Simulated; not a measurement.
## Atom list for Diamond-structure Si, size series (216 atoms)

Diamond-structure Si (a = 5.431 Å), 3 x 3 x 3 conventional cells; every coordinate displaced by a Gaussian of 0.05 Å.

Calculated values (Kohn-Sham DFT, HSE06, PAW (set soft_2), localised support functions (medium); Γ point, fixed occupations) for the geometry as built.

Cell vectors (Å):

```
16.293 0.000 0.000
0.000 16.293 0.000
0.000 0.000 16.293
```

Positions in Å, forces in eV/Å, q the Löwdin charge in e:

```csv
atom,x,y,z,q,fx,fy,fz
Si1,16.24,16.29,16.21,0.03,1.20,0.12,0.71
Si2,1.38,1.35,1.37,0.02,-0.82,0.60,-0.88
Si3,16.22,2.71,2.74,0.04,2.14,0.42,-0.93
Si4,1.36,3.99,4.16,0.04,-0.73,1.38,-1.03
Si5,2.69,0.05,2.68,0.03,1.24,-0.77,0.74
Si6,4.14,1.39,4.12,0.04,-0.82,0.05,-1.36
Si7,2.78,2.75,16.28,0.04,-1.25,-0.46,0.04
Si8,4.10,4.02,1.38,0.04,-0.76,1.15,0.29
Si9,0.04,0.01,5.41,0.03,-0.88,0.10,0.34
Si10,1.40,1.38,6.77,0.03,0.10,-0.14,0.31
Si11,16.26,2.64,8.18,0.03,0.89,0.74,-0.35
Si12,1.33,4.10,9.51,0.03,0.17,-0.17,-0.47
Si13,2.69,0.02,8.25,0.03,0.20,-0.57,-1.08
Si14,4.19,1.32,9.47,0.05,-1.93,0.02,1.33
Si15,2.77,2.76,5.40,0.05,-0.02,-0.91,0.90
Si16,4.09,4.07,6.77,0.05,-0.01,-0.79,0.71
Si17,0.05,0.11,10.85,0.04,-0.04,-1.53,1.03
Si18,1.43,1.41,12.24,0.05,-0.59,-0.81,0.35
Si19,0.01,2.68,13.60,0.05,-0.87,0.01,-1.26
Si20,1.23,3.98,14.93,0.04,2.05,1.03,0.56
Si21,2.68,16.20,13.54,0.04,0.52,1.35,0.23
Si22,4.05,1.34,14.94,0.04,-0.35,-0.83,-0.07
Si23,2.67,2.71,10.87,0.02,1.28,0.68,-0.83
Si24,4.05,4.11,12.25,0.04,-0.25,-0.12,-0.64
Si25,0.01,5.40,16.26,0.05,0.08,0.61,0.39
Si26,1.32,6.81,1.41,0.04,0.15,-0.70,0.02
Si27,16.29,8.16,2.78,0.04,-0.02,0.36,-0.80
Si28,1.38,9.52,4.07,0.04,-0.04,-0.35,0.28
Si29,2.72,5.49,2.80,0.03,-0.64,-1.37,-0.91
Si30,4.11,6.77,4.04,0.04,-0.03,0.75,0.66
Si31,2.71,8.15,0.14,0.03,-0.31,0.28,-1.72
Si32,4.11,9.49,1.39,0.05,-0.81,0.58,-0.47
Si33,16.25,5.44,5.47,0.04,0.33,-0.51,-1.33
Si34,1.32,6.71,6.70,0.04,0.18,1.55,1.50
Si35,16.20,8.08,8.27,0.02,1.84,1.64,-2.47
Si36,1.41,9.50,9.59,0.05,-0.77,-1.18,-0.54
Si37,2.74,5.44,8.02,0.04,-0.48,-0.03,1.37
Si38,4.13,6.81,9.45,0.05,-1.17,-0.51,0.46
Si39,2.71,8.12,5.41,0.04,0.08,0.14,0.03
Si40,4.06,9.47,6.82,0.04,-0.55,0.84,-0.45
Si41,16.22,5.43,10.87,0.03,0.29,0.73,-0.51
Si42,1.41,6.70,12.27,0.04,-0.88,0.55,-0.46
Si43,0.03,8.12,13.61,0.04,-0.15,0.24,-0.44
Si44,1.33,9.58,14.91,0.04,0.90,-1.62,0.59
Si45,2.70,5.42,13.65,0.04,-0.55,-0.97,0.00
Si46,4.00,6.82,14.88,0.03,1.05,0.22,1.46
Si47,2.74,8.08,10.91,0.04,0.04,0.19,-0.21
Si48,4.03,9.55,12.23,0.04,0.48,-0.72,-0.53
Si49,0.08,10.88,16.25,0.05,-1.11,0.46,0.58
Si50,1.36,12.25,1.35,0.04,1.19,-0.60,-0.34
Si51,0.06,13.51,2.72,0.04,-0.97,0.74,0.38
Si52,1.34,14.95,4.05,0.04,0.32,-0.02,-0.16
Si53,2.75,10.82,2.74,0.04,-0.35,0.84,-0.56
Si54,4.05,12.27,4.02,0.03,-0.24,-0.74,1.54
Si55,2.79,13.60,16.22,0.04,-0.75,0.64,1.47
Si56,4.21,14.96,1.34,0.04,-2.18,-0.37,0.57
Si57,16.29,10.84,5.41,0.05,0.47,0.79,-0.10
Si58,1.40,12.22,6.74,0.04,-0.94,-0.55,1.47
Si59,0.01,13.66,8.17,0.03,-1.24,-1.76,-1.10
Si60,1.29,14.87,9.51,0.05,1.34,1.34,1.03
Si61,2.70,10.84,8.26,0.04,-0.08,-0.08,-1.69
Si62,4.04,12.18,9.52,0.04,0.89,0.37,0.32
Si63,2.65,13.62,5.47,0.04,0.75,-0.14,-1.45
Si64,4.03,14.94,6.73,0.03,-0.05,0.28,1.34
Si65,0.05,10.89,10.78,0.03,-0.09,0.14,1.72
Si66,1.46,12.27,12.25,0.02,-1.33,-0.14,-0.45
Si67,16.22,13.60,13.59,0.04,1.64,0.26,-1.06
Si68,1.41,14.91,14.86,0.04,-1.40,-0.07,0.80
Si69,2.70,10.85,13.60,0.04,0.33,0.80,0.14
Si70,4.05,12.27,14.94,0.04,0.98,-1.37,-0.67
Si71,2.78,13.60,10.87,0.05,-0.94,-0.39,-0.55
Si72,4.04,14.92,12.21,0.05,1.06,0.11,0.22
Si73,5.41,16.29,0.03,0.04,1.14,0.58,-1.33
Si74,6.79,1.34,1.39,0.04,0.06,0.12,-0.31
Si75,5.45,2.74,2.68,0.04,0.50,-0.54,1.05
Si76,6.84,4.07,4.09,0.04,-1.02,0.15,0.19
Si77,8.16,16.21,2.64,0.05,-0.77,1.06,1.34
Si78,9.52,1.25,4.06,0.02,-0.42,0.22,0.63
Si79,8.10,2.72,0.00,0.03,1.22,-0.09,0.58
Si80,9.65,4.10,1.38,0.04,-1.57,-0.86,-0.26
Si81,5.38,0.01,5.42,0.05,1.36,-0.45,0.20
Si82,6.86,1.34,6.77,0.04,-2.32,0.47,0.02
Si83,5.40,2.70,8.22,0.04,1.25,0.70,-1.32
Si84,6.77,4.08,9.58,0.04,-0.18,-0.40,-0.59
Si85,8.09,0.07,8.10,0.05,1.68,-0.86,1.23
Si86,9.53,1.48,9.51,0.04,-0.48,-1.46,-0.61
Si87,8.11,2.70,5.49,0.04,1.06,-0.37,-1.49
Si88,9.48,4.02,6.77,0.04,0.52,0.78,0.25
Si89,5.39,0.07,10.98,0.04,0.55,-1.25,-1.33
Si90,6.76,1.39,12.19,0.04,1.18,0.04,0.77
Si91,5.31,2.65,13.53,0.04,1.48,0.95,0.57
Si92,6.81,4.07,14.97,0.03,-0.89,0.04,-0.83
Si93,8.22,16.25,13.55,0.03,-1.27,0.80,0.36
Si94,9.49,1.36,14.95,0.03,0.30,0.10,-0.14
Si95,8.19,2.73,10.83,0.05,-1.04,0.36,0.88
Si96,9.41,4.13,12.25,0.05,1.52,-1.85,-0.72
Si97,5.43,5.41,0.09,0.03,-0.07,0.79,-1.18
Si98,6.77,6.80,1.45,0.04,-0.43,-0.16,-0.55
Si99,5.40,8.24,2.70,0.05,0.19,-1.88,0.35
Si100,6.76,9.46,3.97,0.04,0.42,1.35,0.93
Si101,8.11,5.37,2.65,0.04,1.16,0.62,1.08
Si102,9.51,6.82,4.09,0.02,-0.68,-0.51,-0.23
Si103,8.13,8.06,0.05,0.04,-0.85,0.64,-0.54
Si104,9.45,9.49,1.26,0.04,0.84,0.17,1.08
Si105,5.35,5.45,5.51,0.04,1.48,0.14,-1.37
Si106,6.79,6.84,6.72,0.04,-0.49,-0.28,1.10
Si107,5.36,8.17,8.15,0.03,2.16,0.38,-0.01
Si108,6.90,9.60,9.52,0.05,-2.17,-1.33,-0.43
Si109,8.05,5.35,8.13,0.02,1.12,1.18,0.05
Si110,9.61,6.77,9.55,0.03,-1.50,-0.81,-0.65
Si111,8.08,8.23,5.41,0.04,1.20,-0.25,-0.09
Si112,9.54,9.58,6.80,0.05,-0.27,-1.54,0.08
Si113,5.43,5.47,10.85,0.04,-0.39,-0.51,0.41
Si114,6.79,6.74,12.21,0.05,0.10,0.79,-0.37
Si115,5.42,8.17,13.48,0.04,0.00,-0.08,0.94
Si116,6.78,9.51,14.95,0.04,0.06,-0.86,-0.14
Si117,8.19,5.43,13.53,0.05,-1.35,0.90,1.73
Si118,9.46,6.79,15.00,0.05,-0.34,0.07,-1.25
Si119,8.07,8.13,10.75,0.04,1.53,-0.51,1.59
Si120,9.55,9.46,12.26,0.03,-1.02,0.06,-0.96
Si121,5.40,10.80,0.01,0.04,0.24,1.30,-0.27
Si122,6.79,12.28,1.30,0.04,-0.70,-0.88,0.23
Si123,5.38,13.55,2.71,0.05,1.14,0.28,-0.19
Si124,6.81,14.87,4.07,0.04,-0.80,0.78,-0.39
Si125,8.09,10.86,2.62,0.03,0.57,0.39,0.77
Si126,9.47,12.28,4.14,0.04,-0.08,-1.00,-1.05
Si127,8.16,13.55,16.26,0.03,0.41,0.82,-0.30
Si128,9.50,15.03,1.33,0.04,0.09,-2.28,-0.35
Si129,5.49,10.84,5.45,0.03,-0.97,-0.19,-0.99
Si130,6.83,12.16,6.75,0.04,-0.03,0.38,1.07
Si131,5.36,13.51,8.10,0.03,0.75,0.48,0.03
Si132,6.81,14.95,9.49,0.03,-1.52,0.38,-0.38
Si133,8.20,10.80,8.19,0.04,0.55,1.88,-0.65
Si134,9.50,12.24,9.58,0.03,-0.06,0.15,-0.91
Si135,8.12,13.60,5.45,0.05,0.36,-0.19,0.53
Si136,9.53,14.95,6.77,0.05,-1.16,-0.49,0.99
Si137,5.45,10.82,10.86,0.05,-0.42,0.46,0.09
Si138,6.75,12.14,12.28,0.04,0.59,0.47,-1.15
Si139,5.47,13.55,13.52,0.05,-1.05,0.28,0.56
Si140,6.76,14.90,14.88,0.03,0.50,0.48,0.50
Si141,8.14,10.85,13.58,0.04,0.72,-0.15,0.33
Si142,9.58,12.21,14.92,0.05,-1.46,0.45,-0.34
Si143,8.06,13.60,10.83,0.04,0.54,-0.69,0.91
Si144,9.48,14.95,12.18,0.04,-0.08,-0.19,-0.58
Si145,10.86,16.27,0.03,0.04,1.06,1.04,-0.90
Si146,12.24,1.37,1.42,0.04,-0.30,-0.02,-0.75
Si147,10.89,2.70,2.80,0.05,0.07,0.04,-0.07
Si148,12.19,4.11,4.15,0.04,1.16,-0.87,-0.88
Si149,13.55,16.28,2.72,0.04,0.92,0.57,0.11
Si150,14.97,1.43,4.02,0.04,-1.12,-1.45,1.26
Si151,13.60,2.74,0.02,0.04,-0.59,0.05,0.69
Si152,15.02,4.05,1.33,0.04,-0.83,0.38,0.29
Si153,10.90,16.14,5.48,0.05,-0.18,2.60,-0.34
Si154,12.21,1.40,6.74,0.04,0.44,-0.43,0.00
Si155,10.87,2.70,8.14,0.04,0.67,1.00,0.01
Si156,12.29,4.10,9.56,0.05,-1.24,-0.32,-1.41
Si157,13.60,0.02,8.08,0.04,-1.03,0.52,1.59
Si158,14.97,1.33,9.57,0.04,-1.25,0.44,-1.01
Si159,13.67,2.81,5.45,0.04,-0.86,-0.71,-0.27
Si160,15.02,4.09,6.81,0.05,-0.18,-0.84,0.56
Si161,10.80,0.09,10.87,0.04,0.81,-0.87,-0.33
Si162,12.25,1.34,12.22,0.03,0.11,0.46,-0.16
Si163,10.90,2.74,13.54,0.03,-0.65,-0.40,0.32
Si164,12.23,4.04,14.96,0.04,-0.21,0.71,-0.20
Si165,13.63,16.25,13.59,0.04,0.02,1.78,0.05
Si166,14.93,1.47,14.99,0.05,-0.22,-1.50,-0.89
Si167,13.58,2.80,10.83,0.04,0.08,-2.29,0.48
Si168,14.89,4.04,12.16,0.04,0.94,0.21,1.11
Si169,10.78,5.46,16.24,0.04,1.91,-0.31,0.71
Si170,12.24,6.83,1.35,0.03,-0.72,-1.62,0.76
Si171,10.87,8.13,2.73,0.03,-0.46,0.64,-0.47
Si172,12.18,9.52,4.11,0.04,-0.08,-0.26,-0.63
Si173,13.62,5.35,2.74,0.03,-0.41,0.69,-0.61
Si174,14.95,6.79,4.05,0.04,-0.72,-0.17,0.49
Si175,13.55,8.07,0.05,0.04,1.09,1.06,-1.37
Si176,14.96,9.50,1.31,0.04,-0.20,0.21,0.67
Si177,10.93,5.45,5.41,0.05,-2.14,0.00,0.34
Si178,12.19,6.80,6.69,0.04,1.15,-0.46,1.72
Si179,10.88,8.07,8.15,0.04,0.03,0.94,-0.47
Si180,12.23,9.53,9.45,0.04,-0.88,-1.43,1.01
Si181,13.64,5.30,8.15,0.04,-1.20,1.58,-0.71
Si182,14.82,6.83,9.40,0.05,-0.15,-1.38,2.03
Si183,13.53,8.16,5.40,0.05,0.25,-0.65,-0.72
Si184,14.89,9.51,6.62,0.03,0.54,-0.58,2.33
Si185,10.85,5.30,10.89,0.05,-0.07,1.10,-0.01
Si186,12.09,6.71,12.28,0.03,1.14,0.39,-0.79
Si187,10.82,8.11,13.61,0.05,0.29,0.24,0.55
Si188,12.25,9.49,14.92,0.03,-0.22,0.39,0.15
Si189,13.56,5.38,13.53,0.04,-0.06,0.19,0.57
Si190,14.94,6.74,14.90,0.04,-0.45,0.12,0.30
Si191,13.56,8.15,10.87,0.03,-0.73,-0.08,0.42
Si192,14.95,9.53,12.23,0.03,0.37,-0.08,-0.43
Si193,10.82,10.91,16.27,0.04,1.28,-1.17,0.23
Si194,12.29,12.18,1.32,0.04,-0.89,0.94,0.32
Si195,10.80,13.60,2.73,0.02,0.98,0.14,-0.34
Si196,12.21,15.04,4.09,0.04,0.67,-2.36,-0.45
Si197,13.53,10.85,2.77,0.04,0.99,0.18,-0.33
Si198,14.91,12.28,4.17,0.04,0.87,-1.22,-1.64
Si199,13.63,13.65,16.25,0.03,-0.09,-0.59,0.16
Si200,14.98,14.96,1.39,0.04,-0.16,-0.32,-0.12
Si201,10.86,10.86,5.43,0.04,0.23,1.13,0.32
Si202,12.26,12.23,6.83,0.03,-0.28,-0.32,-0.46
Si203,10.88,13.61,8.13,0.04,-0.34,-0.68,0.55
Si204,12.23,14.89,9.53,0.03,-0.60,1.75,-0.60
Si205,13.54,10.75,8.14,0.04,1.35,1.62,-0.89
Si206,14.91,12.19,9.52,0.03,-0.40,0.80,-0.43
Si207,13.66,13.58,5.46,0.04,-2.06,0.64,0.00
Si208,14.82,14.94,6.82,0.05,2.32,0.35,-0.51
Si209,10.86,10.84,10.83,0.04,0.51,0.32,0.82
Si210,12.26,12.26,12.24,0.04,-1.79,-0.43,-0.06
Si211,10.78,13.62,13.56,0.04,1.31,-0.05,-0.12
Si212,12.28,14.97,14.85,0.04,-1.30,-0.63,1.09
Si213,13.59,10.96,13.54,0.04,0.46,-1.00,0.82
Si214,15.02,12.26,14.90,0.03,-1.13,-0.68,0.98
Si215,13.47,13.64,10.95,0.05,1.61,-0.76,-0.95
Si216,14.89,14.95,12.22,0.04,1.09,0.38,-0.64
```

No search was made for states that the support functions could have missed. Only the Γ point is sampled, in a cell whose shortest periodic width is 16 Å. The Löwdin charges lack the electrons that the projection spills, 0.039 e an atom on average.

The r.m.s. force component is 0.869 eV/Å; the longest force, 3.49 eV/Å, acts on Si35.

Cost of the run (SCF and DOS, HSE06, medium-accuracy support functions, Si, 216 atoms, k-mesh 1×1×1, cutoff 420 eV): 24 min of wall time on 4 threads of Arm Neoverse V1, shared host.

[Logs are printed without paths, hosts, clocks, repeated set-up lines and the standing remarks that a program may print on its own settings, such as how far it seeks lower states.]

[Hosts, paths, dates, database ids (printed as entryN), source tags and the programs' standing remarks are cut or masked in the printed files.]
